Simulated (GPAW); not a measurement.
Computed results, one entry a study.

## STM contrast on 1T-GeCl2 monolayer

The cell holds 3 atoms: 2 Cl and 1 Ge. Cell: a = 3.929 Å, b = 3.929 Å, c = 18.941 Å, α = 90.0°, β = 90.0°, γ = 120.0°. Vacuum lies along c.

```xyz
3
Lattice="3.9294 0.0000 0.0000 -1.9647 3.4029 0.0000 0.0000 0.0000 18.9414" Properties=species:S:1:pos:R:3
Cl    1.9647    1.1343    8.0000
Ge    0.0000    0.0000    9.4707
Cl    0.0000    2.2686   10.9414
```

```yaml
method: GPAW, PAW setups; slab in vacuum (and 1 further level or step)
program: GPAW 26.7.0
settings_of_one_run: mode pw, cutoff 400 eV, PBE, k mesh (12, 12), fermi-dirac smearing, smearing width 0.05 eV, nbands 200, dipole on, probe 5.8 Å, height 3 Å, vac 8 Å, STM (-1.5, 2) V
cost: 2 runs, 8.9 min in all on 1 thread of Intel Xeon Platinum 8488C (Sapphire Rapids), shared host (the runs of this entry)
notes: The images are of Tersoff-Hamann type: an s-wave tip, no tip-sample forces, heights closer than in a microscope. The layer’s cell and atoms come from the relaxation; spin-orbit coupling and temperature are left out.
work_function_upper_and_lower_face_fermi_level_placed_in_the_gap_by_the_smearing: 5.369 and 5.363 eV
ionisation_energy_from_the_upper_face_highest_filled_level_on_the_mesh: 7.03 eV
electron_affinity_from_the_upper_face_lowest_empty_kohn_sham_level_on_the_mesh: 4.41 eV
dipole_along_the_normal: 1.8e-4 e Å, near the numerical noise
corrugation_at_2_v: 0.187 Å
```

At 2 V the tip height varies by 0.19 Å over the cell. Negative sample bias images filled states, positive bias empty ones. The levels nearest the Fermi level on the mesh lie 2.62 eV apart, so the slab is gapped there: the smearing puts the Fermi level inside the gap, and from either face the ionisation energy is the work function plus 1.7 eV. Both are Kohn-Sham levels on the mesh, and semilocal gaps are too small, so the affinity tends to come out too large and the ionisation energy too small.

[Logs are printed without paths, hosts, clocks, repeated set-up lines and the standing remarks that a program may print on its own settings, such as how far it seeks lower states.]

[Hosts, paths, dates, database ids (printed as entryN), source tags and the programs' standing remarks are cut or masked in the printed files.]
